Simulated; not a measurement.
# YCl3 bilayer (AB) in a perpendicular field

Wanted: the out-of-plane response of the YCl3 bilayer (AB). A positive field points along +c.

Calculated with an electronic-structure code; plane-wave DFT, r2SCAN-D4, built-in PAW.

### Step 1. The starting structure

The cell holds 16 atoms: 12 Cl and 4 Y. Cell: a = 7.168 Å, b = 7.168 Å, c = 50.237 Å, α = 90.0°, β = 90.0°, γ = 120.0°. Regions: layer 1: YCl3, 8 atoms (6 Cl and 2 Y); layer 2: YCl3, 8 atoms (6 Cl and 2 Y). Vacuum lies along c.

Structure file:

```xyz
16
Lattice="7.1675 0.0000 0.0000 -3.5838 6.2072 0.0000 0.0000 0.0000 50.2368" Properties=species:S:1:pos:R:3
Cl    4.5872    0.0000   20.3000
Cl   -2.2936    3.9726   20.3000
Cl    1.2901    2.2346   20.3000
Y     0.0000    4.1382   21.9342
Y     3.5838    2.0691   21.9342
Cl    2.5803    0.0000   23.5684
Cl   -1.2902    2.2346   23.5684
Cl    2.2936    3.9726   23.5684
Cl    1.0035    2.0691   26.6684
Cl    1.2902    6.0417   26.6684
Cl   -2.2936    4.3037   26.6684
Y     0.0000    0.0000   28.3026
Y     0.0000    4.1382   28.3026
Cl   -1.0034    2.0691   29.9368
Cl    2.2936    4.3037   29.9368
Cl   -1.2901    6.0417   29.9368
```

### Step 2. Relaxation

The starting cell is a guess, so the in-plane lattice and the atoms are relaxed first, with the slab cut off from its images along the normal.

input.yaml reads:

```yaml
crystal:
  lattice:
    - [7.1675, 0.0, 0.0]
    - [-3.58375, 6.2072370816, 0.0]
    - [0.0, 0.0, 50.2367599991]
  atoms:
    - { symbol: Cl, position: [0.64, 0.0, 0.4040865693] }
    - { symbol: Cl, position: [0.0, 0.64, 0.4040865693] }
    - { symbol: Cl, position: [0.36, 0.36, 0.4040865693] }
    - { symbol: "Y", position: [0.3333333333, 0.6666666667, 0.4366163343] }
    - { symbol: "Y", position: [0.6666666667, 0.3333333333, 0.4366163343] }
    - { symbol: Cl, position: [0.36, 0.0, 0.4691460994] }
    - { symbol: Cl, position: [0.0, 0.36, 0.4691460994] }
    - { symbol: Cl, position: [0.64, 0.64, 0.4691460994] }
    - { symbol: Cl, position: [0.3066666667, 0.3333333333, 0.5308539006] }
    - { symbol: Cl, position: [0.6666666667, 0.9733333333, 0.5308539006] }
    - { symbol: Cl, position: [0.0266666667, 0.6933333333, 0.5308539006] }
    - { symbol: "Y", position: [0.0, 0.0, 0.5633836657] }
    - { symbol: "Y", position: [0.3333333333, 0.6666666667, 0.5633836657] }
    - { symbol: Cl, position: [0.0266666667, 0.3333333333, 0.5959134307] }
    - { symbol: Cl, position: [0.6666666667, 0.6933333333, 0.5959134307] }
    - { symbol: Cl, position: [0.3066666667, 0.9733333333, 0.5959134307] }
  periodic: [true, true, false]
kpoints:
  mp_grid: { grid: [6, 6, 1] }
hamiltonian:
  xc: r2scan
  dispersion: d4
scf:
  occupations: { method: fermi_dirac, width: 0.05 }
  convergence: { dr2_threshold: 1.0e-09 }
relax:
  f_tol: 0.004
  max_steps: 90
  cell: {}
output:
  write_potential: true
  write_density: true
  volumetric_format: npy
```

Launch:

```sh
> dft run input.yaml --threads 4 --pin off --max-ram 12288MiB --backend cpu --events-out ev --progress --plain --runs-dir out
```

Numbers of over 12 decimals in the logs are rounded to 6 here.

The program printed:

```text
Warning: relax.cell: scf.convergence.dr2_threshold = 1e-9 eV is looser than the 4.14935237875e-10 eV advised for a relaxation that steers and ends on the stress (1e-10 eV for each atom of the cell: 16, times the square of relax.cell.stress_2d_tol = 0.05 N/m over 19.6 Å (the atoms' height at the walk's start and 5 Å past either face), 2.546e-2 GPa, over a crystal's default 0.05). What an SCF threshold leaves in a stress goes as its square root, and in the free energy as the threshold itself, and one threshold admits the most on a small cell: [figures from the program's tests cut] Set scf.convergence.dr2_threshold to 4.14935237875e-10 eV or tighter. [rest of the remark cut]
Engine: dft, aarch64-unknown-linux-gnu
Pseudopotentials: kind: paw
Pseudopotential: Cl, paw, valence charge 7, recommended cutoff 500 eV (meta_gga), Cl.paw
Pseudopotential: Y, paw, valence charge 11, recommended cutoff 500 eV (meta_gga), Y.paw
Functional definition: r2SCAN
  parameter k0 = 0.174
  parameter k1 = 0.065
  parameter a1 = 4.9479
  exchange = r2scan_x(k0 = k0, k1 = k1, a1 = a1)
  correlation = r2scan_c
Crystal: 16 atoms, lattice volume = 2235.052 Å³
Basis set: ecut = 500 eV, 56637 PW (Γ), exchange–correlation on 216×216×1500 points (64 copies of the dense FFT grid, shifted against one another)
Bands: 80, of which v1, the nominal top of the filled ones, is band 64 counted from 1 (63 counted from 0)
Symmetry: 6 space group operations
Space group: P-3 (ITA 147), of the structure as read, at distance tolerance 1.3e-4 Å
k-points: 8 of 36
Non-local potential: Cl, projectors of the file, l = 0: 2, l = 1: 2, l = 2: 2
Non-local potential: Y, projectors of the file, l = 0: 3, l = 1: 2, l = 2: 2, l = 3: 1
PAW form: soft (Blöchl's): semilocal exchange-correlation on the pseudo side does not see the compensation charge
PAW frozen core: Cl, regenerated for the run's functional (the file was generated under x = pbe(κ = 0.804, μ = 0.219515), c = pbe(β = 0.066725))
PAW frozen core: Y, regenerated for the run's functional (the file was generated under x = pbe(κ = 0.804, μ = 0.219515), c = pbe(β = 0.066725))
PAW one-centre angular grid: Cl, 302 points (default); XC on 160 Gauss nodes
PAW one-centre angular grid: Y, 590 points (default); XC on 160 Gauss nodes
Initial density: superposition of atomic densities (neutral atoms: chi_scale 0, normalization atom), corrected by the library's trained network
Initial wavefunctions: pseudopotential atomic-orbital guess
Functional: x = r2scan, c = r2scan; τ floored in thin density (d = 2e-4 eV/Å³)
SCF iter   1: F=—  HF=-28481.638858 eV  |F-HF|=—  |Δ(HF+E_count)|=         —  Δρ=2.20e-3  dr2=1.28e-1  dr2_τ=7.92e-2  ethr=1.77e-3  ⟨swp⟩=8.6  Hψ=3322  notcnv=0
preconditioner: auto → Resta (q_TF=auto, 1.694 Å⁻¹)  ε∞=1.6  [insulator: Δε(μ)=5.021 eV  Ē_g=9.765 eV  σ=0.050 eV  W_gap=1.00  n_scr=152 (ndim 8)  ℏωp=7.7 eV  f_vac=0.742  D(μ)=0.00/eV (n_scr^D=0)  ε∞_Penn≈1.6  vacuum switching on, ρ_ref=6.9e-3 e/Å³]
SCF iter   2: F=—  HF=-28481.690226 eV  |F-HF|=—  |Δ(HF+E_count)|=   5.14e-2  Δρ=1.09e-3  dr2=1.76e-2  dr2_τ=1.63e-3  ethr=1.00e-4  ⟨swp⟩=3.8  Hψ=1413  notcnv=0  defer=74
SCF iter   3: F=—  HF=-28481.690755 eV  |F-HF|=—  |Δ(HF+E_count)|=   5.29e-4  Δρ=3.01e-4  dr2=2.22e-3  dr2_τ=2.33e-4  ethr=1.38e-5  ⟨swp⟩=2.8  Hψ=1106  notcnv=0  defer=74
SCF iter   4: F=—  HF=-28481.690909 eV  |F-HF|=—  |Δ(HF+E_count)|=   1.54e-4  Δρ=9.63e-5  dr2=1.93e-4  dr2_τ=1.98e-5  ethr=1.74e-6  ⟨swp⟩=3.1  Hψ=1049  notcnv=0  defer=74
SCF iter   5: F=—  HF=-28481.690970 eV  |F-HF|=—  |Δ(HF+E_count)|=   6.15e-5  Δρ=2.69e-5  dr2=2.78e-5  dr2_τ=2.47e-6  ethr=1.51e-7  ⟨swp⟩=2.5  Hψ=1108  notcnv=0  defer=74
SCF iter   6: F=—  HF=-28481.690985 eV  |F-HF|=—  |Δ(HF+E_count)|=   1.50e-5  Δρ=7.63e-6  dr2=1.91e-6  dr2_τ=1.48e-7  ethr=2.17e-8  ⟨swp⟩=2.2  Hψ=1008  notcnv=0  defer=74
SCF iter   7: F=—  HF=-28481.691084 eV  |F-HF|=—  |Δ(HF+E_count)|=   9.91e-5  Δρ=2.64e-6  dr2=2.69e-7  dr2_τ=3.41e-8  ethr=1.49e-9  ⟨swp⟩=3.0  Hψ=1275  notcnv=0  defer=74
SCF iter   8: F=—  HF=-28481.691084 eV  |F-HF|=—  |Δ(HF+E_count)|=   9.27e-8  Δρ=9.57e-7  dr2=4.85e-8  dr2_τ=1.76e-9  ethr=2.10e-10  ⟨swp⟩=2.2  Hψ=998  notcnv=0  defer=74
SCF iter   9: F=—  HF=-28481.691084 eV  |F-HF|=—  |Δ(HF+E_count)|=   1.19e-8  Δρ=1.95e-7  dr2=1.63e-9  dr2_τ=6.01e-11  ethr=3.79e-11  ⟨swp⟩=2.6  Hψ=1045  notcnv=0  defer=74
SCF iter  10: F=-28481.691084 eV  HF=-28481.691084 eV  |F-HF|=8.19e-10  |Δ(HF+E_count)|=  6.48e-10  Δρ=5.82e-8  dr2=1.23e-10  dr2_τ=1.15e-11  ethr=1.00e-12  ⟨swp⟩=9.1  Hψ=4225  notcnv=0
SCF 1 converged in 10 iterations: F = -28481.691084 eV  dr2 = 1.23e-10
  greatest PAW one-centre occupation: 0.996 electrons in one spin orbital (limit 2), on the Y atom at site 11 (counted from 0), in its partial waves of l = 0
relax step   1: F+E_penalty+E_count = -28481.69108443 eV  Δ(F+E_penalty+E_count) = +0.000e0 eV  max|allowed force component| = 1.214e0 eV/Å  Δτ_max = 0.0000 Å  P = -7.273 N/m  Ω = 2235.052 Å³  fix = [c, alpha, beta]  reactions: c +0.000 N/m  (10 SCF iters, accepted)
Crystal: 16 atoms, lattice volume = 2178.750 Å³
Basis set: ecut = 500 eV, 55221 PW (Γ), exchange–correlation on 216×216×1500 points (64 copies of the dense FFT grid, shifted against one another)
Initial density: handed on by an earlier stage of this run
Initial wavefunctions: those handed on with the density
iter 1 solved again at ethr=1.72e-3 eV; its pass at ethr=3.10e-3 eV (dr2=2.20e0 eV) is discarded
SCF iter   1: F=—  HF=-28483.673626 eV  |F-HF|=—  |Δ(HF+E_count)|=         —  Δρ=5.28e-3  dr2=2.35e0  dr2_τ=5.33e0  ethr=1.72e-3  ⟨swp⟩=1.6  Hψ=3539  notcnv=0
preconditioner: auto → Resta (q_TF=auto, 1.701 Å⁻¹)  ε∞=1.6  [insulator: Δε(μ)=5.050 eV  Ē_g=9.955 eV  σ=0.050 eV  W_gap=1.00  n_scr=152 (ndim 8)  ℏωp=7.8 eV  f_vac=0.750  D(μ)=0.00/eV (n_scr^D=0)  ε∞_Penn≈1.6  vacuum switching on, ρ_ref=7.2e-3 e/Å³]
SCF iter   2: F=—  HF=-28483.846691 eV  |F-HF|=—  |Δ(HF+E_count)|=   1.73e-1  Δρ=2.38e-3  dr2=1.46e-1  dr2_τ=4.23e-2  ethr=1.72e-3  ⟨swp⟩=5.1  Hψ=1596  notcnv=0  defer=11
SCF iter   3: F=—  HF=-28483.841337 eV  |F-HF|=—  |Δ(HF+E_count)|=   5.35e-3  Δρ=1.06e-3  dr2=1.55e-2  dr2_τ=7.21e-4  ethr=1.14e-4  ⟨swp⟩=2.1  Hψ=1168  notcnv=0  defer=58
SCF iter   4: F=—  HF=-28483.841228 eV  |F-HF|=—  |Δ(HF+E_count)|=   1.09e-4  Δρ=2.01e-4  dr2=1.29e-3  dr2_τ=2.60e-4  ethr=1.21e-5  ⟨swp⟩=3.0  Hψ=1373  notcnv=0  defer=64
SCF iter   5: F=—  HF=-28483.841312 eV  |F-HF|=—  |Δ(HF+E_count)|=   8.42e-5  Δρ=7.41e-5  dr2=1.45e-4  dr2_τ=1.34e-5  ethr=1.01e-6  ⟨swp⟩=2.0  Hψ=892  notcnv=0  defer=64
[...]
relax step   7: F+E_penalty+E_count = -28483.99832731 eV  Δ(F+E_penalty+E_count) = -4.246e-5 eV  max|allowed force component| = 5.895e-3 eV/Å  Δτ_max = 0.0067 Å  P = -0.000 N/m  Ω = 2055.503 Å³  energy of the carried Pulay correction = +4.538e-3 eV  fix = [c, alpha, beta]  reactions: c -0.000 N/m  (7 SCF iters, accepted)
[...]
relax step   8: F+E_penalty+E_count = -28483.99833283 eV  Δ(F+E_penalty+E_count) = -5.519e-6 eV  max|allowed force component| = 4.817e-3 eV/Å  Δτ_max = 0.0025 Å  P = +0.001 N/m  Ω = 2055.556 Å³  energy of the carried Pulay correction = +4.536e-3 eV  fix = [c, alpha, beta]  reactions: c +0.000 N/m  (6 SCF iters, accepted)
[...]
relax step   9: F+E_penalty+E_count = -28483.99833709 eV  Δ(F+E_penalty+E_count) = -4.259e-6 eV  max|allowed force component| = 5.678e-5 eV/Å  Δτ_max = 0.0006 Å  P = +0.000 N/m  Ω = 2055.570 Å³  energy of the carried Pulay correction = +4.536e-3 eV  fix = [c, alpha, beta]  reactions: c +0.000 N/m  (5 SCF iters, accepted)
Initial wavefunctions: pseudopotential atomic-orbital guess (no wavefunctions were taken with the density)
iter 1 solved again at ethr=1.10e-7 eV; its pass at ethr=3.10e-3 eV (dr2=1.40e-4 eV) is discarded
SCF iter   1: F=—  HF=-28483.994256 eV  |F-HF|=—  |Δ(HF+E_count)|=         —  Δρ=5.25e-5  dr2=5.34e-6  dr2_τ=4.67e-5  ethr=1.10e-7  ⟨swp⟩=6.8  Hψ=6315  notcnv=0
SCF iter   2: F=—  HF=-28483.993762 eV  |F-HF|=—  |Δ(HF+E_count)|=   4.94e-4  Δρ=2.68e-5  dr2=1.39e-6  dr2_τ=2.30e-6  ethr=4.17e-9  ⟨swp⟩=2.9  Hψ=1230  notcnv=0
SCF iter   3: F=—  HF=-28483.993769 eV  |F-HF|=—  |Δ(HF+E_count)|=   6.86e-6  Δρ=2.03e-6  dr2=1.53e-7  dr2_τ=1.38e-8  ethr=1.09e-9  ⟨swp⟩=2.2  Hψ=1228  notcnv=0
SCF iter   4: F=—  HF=-28483.993769 eV  |F-HF|=—  |Δ(HF+E_count)|=   2.51e-8  Δρ=5.25e-7  dr2=1.71e-9  dr2_τ=7.90e-10  ethr=1.20e-10  ⟨swp⟩=2.9  Hψ=1165  notcnv=0
SCF iter   5: F=-28483.993769 eV  HF=-28483.993769 eV  |F-HF|=4.98e-10  |Δ(HF+E_count)|=   8.29e-9  Δρ=1.90e-7  dr2=2.19e-10  dr2_τ=7.03e-11  ethr=1.00e-12  ⟨swp⟩=18.8  Hψ=5070  notcnv=0
SCF 10 converged in 5 iterations: F = -28483.993769 eV  dr2 = 2.19e-10
relax step  10: F+E_penalty+E_count = -28483.99376906 eV  Δ(F+E_penalty+E_count) = +4.568e-3 eV  max|allowed force component| = 1.498e-4 eV/Å  Δτ_max = 0.0000 Å  P = -0.002 N/m  Ω = 2055.570 Å³  fix = [c, alpha, beta]  reactions: c -0.000 N/m  stress off target by 1.56e-3 N/m on what of the cell is left free  SCF on the basis re-selected at this cell (its energy is not comparable with the rows above)  (5 SCF iters)
basis re-selected at this cell: Δ(F+E_penalty+E_count) = +4.568e-3 eV, ΔP = -0.002 N/m vs the last step (what re-selecting the basis moved, of the pressure what is left beyond the Pulay correction that the steps carried, after the strain that the cell walked since its last selection, with what the two solves' SCF thresholds leave and, on support functions, any second-order correction that the steps lacked; it is no m [...]
WARN: The output density's exchange-correlation potential varies sharply where the density is thin. Do not read a vacuum level from v_tot or v_xc, or from such a field of the output density. On a cell that repeats whose density bears no net charge and no dipole along the vacuum's axis use v_es (v_loc + v_h of the components); under efield.dipole_correction with no amplitude use v_es + v_field, which holds any externa [...]
SCF converged after 5 iterations
Free energy (F): -28483.993769 eV
Harris-Foulkes:  -28483.993769 eV  (|F-HF|=4.98e-10)
Internal energy: -28483.993769 eV  (E = F + TS)
E sigma→0 (E₀):  -28483.993769 eV
Fermi energy:    -5.929810 eV
--- Per-component energies (eV) ---
  E_band       = -2335.817766
  E_kinetic    = 3144.971076
  E_local      = -325078.305191  (includes V_loc(G=0)·N_el)
  E_nonlocal   = 535.894739
  E_hartree    = 160788.996395
  E_xc         = -1925.609024
  E_vxc        = -2512.033294  (∫ρ·V_xc dr)
  E_paw        = -19363.662594  (= ΣΔE_a)
  E_vpaw       = -140.083609  (= ΣTr[D̂ρ^β])
  E_aug_tail   = 0.000450  (compensation charges beyond the density's cutoff)
  E_vtau       = 135.745547  (kinetic-family band-sum trace: ∫τ·v_τ [+ j·A + Jᵃ·Aᵃ] dr)
  E_ewald      = 153416.849678
  E_disp       = -0.876603  (pairwise vdW)
  E_core_change = -2.252695  (= ΣΔE_core)
  E_smearing   = -0.000000  (= −TS)
  E_closure    = -0.000000  (closes the sum)
  Σ components = -28483.993769   (vs F -28483.993769, Δ=0.00e0)
--- Forces (eV/Å), atoms counted from 1 ---
  atom   1  Cl     0.00001047     0.00005313    -0.00014980
  atom   2  Cl    -0.00005125    -0.00001750    -0.00014980
  atom   3  Cl     0.00004078    -0.00003563    -0.00014980
  atom   4  Y      0.00000000    -0.00000000     0.00002698
  atom   5  Y      0.00000000     0.00000000     0.00004207
  atom   6  Cl     0.00000823    -0.00007279     0.00005842
  atom   7  Cl     0.00005892     0.00004352     0.00005842
  atom   8  Cl    -0.00006715     0.00002927     0.00005842
  atom   9  Cl    -0.00000823     0.00007279    -0.00005842
  atom  10  Cl    -0.00005892    -0.00004352    -0.00005842
  atom  11  Cl     0.00006715    -0.00002927    -0.00005842
  atom  12  Y     -0.00000000    -0.00000000    -0.00004207
  atom  13  Y     -0.00000000     0.00000000    -0.00002698
  atom  14  Cl    -0.00001047    -0.00005313     0.00014980
  atom  15  Cl     0.00005125     0.00001750     0.00014980
  atom  16  Cl    -0.00004078     0.00003563     0.00014980
  max |Σ_I F_I| component: 8.61e-19 eV/Å
--- 2D stress c σ (N/m, compression-positive) ---
       -0.001559       0.000000      -0.000000
       -0.000000      -0.001559       0.000000
       -0.000000       0.000000      -0.000000
  P = ½ c Tr σ = -0.0016 N/m
--- Band table (eV; the first three rows and the last of 8) ---
  k-point 0: bands = [... 60 lower, -8.7988, -8.7705, -8.7705, -8.7454, -2.6937, -2.6889, -2.6155, -2.6155, ... 12 higher]
  k-point 1: bands = [... 60 lower, -8.8300, -8.8035, -8.7920, -8.6862, -2.8580, -2.8402, -2.8167, -2.7971, ... 12 higher]
  k-point 2: bands = [... 60 lower, -8.7936, -8.7856, -8.7722, -8.6923, -3.1002, -3.0711, -2.9594, -2.9352, ... 12 higher]
  k-point 7: bands = [... 60 lower, -8.8493, -8.7774, -8.7774, -8.7592, -3.1980, -3.1604, -3.1604, -3.1311, ... 12 higher]
  ° read free of the cell's end (the report's vacuum.weakly_bound_levels)
--- Relaxed structure (9 steps of the walk, 9 accepted, 1 SCFs on fresh bases) ---
  F+E_penalty+E_count = -28483.99376906 eV   max|allowed force component| = 1.498e-4 eV/Å   (the final SCF, on the basis selected at the relaxed cell)
  cell:  # Å, volume = 2055.5696 Å³
    - [6.873690, -1.326594887431773e-18, 0]
    - [-3.436845, 5.952790, 0]
    - [0, 0, 50.2367599991]
  atoms:
    - { symbol: Cl, position: [0.634882, 4.317914098941098e-5, 0.410476] }
    - { symbol: Cl, position: [-4.3179140989224596e-5, 0.634839, 0.410476] }
    - { symbol: Cl, position: [0.365161, 0.365118, 0.410476] }
    - { symbol: Y, position: [0.333333, 0.666667, 0.439951] }
    - { symbol: Y, position: [0.666667, 0.333333, 0.440001] }
    - { symbol: Cl, position: [0.362657, 5.1532427669665e-5, 0.469297] }
    - { symbol: Cl, position: [-5.153242766967048e-5, 0.362606, 0.469297] }
    - { symbol: Cl, position: [0.637394, 0.637343, 0.469297] }
    - { symbol: Cl, position: [0.304009, 0.333282, 0.530703] }
    - { symbol: Cl, position: [0.666718, 0.970728, 0.530703] }
    - { symbol: Cl, position: [0.029272, 0.695991, 0.530703] }
    - { symbol: Y, position: [-1.7028236315742497e-17, 2.503003096772504e-17, 0.559999] }
    - { symbol: Y, position: [0.333333, 0.666667, 0.560049] }
    - { symbol: Cl, position: [0.031784, 0.333290, 0.589524] }
    - { symbol: Cl, position: [0.666710, 0.698494, 0.589524] }
    - { symbol: Cl, position: [0.301506, 0.968216, 0.589524] }
```

The job ended after 16 min (4 threads of Arm Neoverse N1, shared host; peak memory 8.8 GiB).

Relaxation path:

```
step  energy less that of the first step (eV)  largest force component (eV/Å)  volume (Å³)
   1                                   0.0000                          1.2145      2235.05
   2                                  -2.1503                          0.0480      2178.75
   3                                  -2.2841                          0.0458      2101.15
   4                                  -2.3009                          0.0271      2066.26
   5                                  -2.3068                          0.0110      2057.26
   6                                  -2.3072                          0.0053      2055.80
   7                                  -2.3072                          0.0059      2055.50
   8                                  -2.3072                          0.0048      2055.56
   9                                  -2.3073                          0.0001      2055.57
 10*                                  -2.3027                          0.0001      2055.57
```

Relaxation steps marked * repeat the geometry before them on a plane-wave basis chosen anew for their cell, so energy and pressure can jump there.

Forces are held to the 6 operations that the run works with; a distortion that breaks them can't arise in this run.

```
cell as run  before  after  change
      a (Å)   7.168  6.874  -4.1 %
      b (Å)   7.168  6.874  -4.1 %
```

The atoms that moved most (Å, along periodic axes as changes of fractional coordinates times the final cell, across vacuum about the mean position):

```
atom      dx      dy      dz  length
Cl15  -0.017   0.031  -0.321   0.323
 Cl2   0.017  -0.031   0.321   0.323
Cl16  -0.018  -0.030  -0.321   0.323
 Cl3   0.018   0.030   0.321   0.323
 Cl1  -0.035   0.000   0.321   0.323
Cl14   0.035   0.000  -0.321   0.323
 Y12   0.000   0.000  -0.170   0.170
  Y5   0.000   0.000   0.170   0.170
```

The relaxed structure:

```xyz
16
Lattice="6.8737 0.0000 0.0000 -3.4368 5.9528 0.0000 0.0000 0.0000 50.2368" Properties=species:S:1:pos:R:3
Cl    4.3638    0.0003   20.6210
Cl   -2.1821    3.7791   20.6210
Cl    1.2551    2.1735   20.6210
Y     0.0000    3.9685   22.1017
Y     3.4368    1.9843   22.1042
Cl    2.4926    0.0003   23.5760
Cl   -1.2466    2.1585   23.5760
Cl    2.1908    3.7940   23.5760
Cl    0.9442    1.9840   26.6608
Cl    1.2466    5.7785   26.6608
Cl   -2.1908    4.1431   26.6608
Y     0.0000    0.0000   28.1325
Y     0.0000    3.9685   28.1350
Cl   -0.9270    1.9840   29.6158
Cl    2.1821    4.1580   29.6158
Cl   -1.2551    5.7636   29.6158
```

This step gave:

```
gap on the k-mesh : 5.473 eV
```

The lattice constant a goes from 7.168 to 6.874 Å.

[end of part 1 of 4]

[Logs are printed without paths, hosts, clocks, repeated set-up lines and the standing remarks that a program may print on its own settings, such as how far it seeks lower states.]

[Hosts, paths, dates, database ids (printed as entryN), source tags and the programs' standing remarks are cut or masked in the printed files.]

[Maps of the electrostatic potential energy from the program leave out the sawtooth potential of an applied field or a dipole correction, so their vacuum need not be flat; planar profiles and work functions include it.]
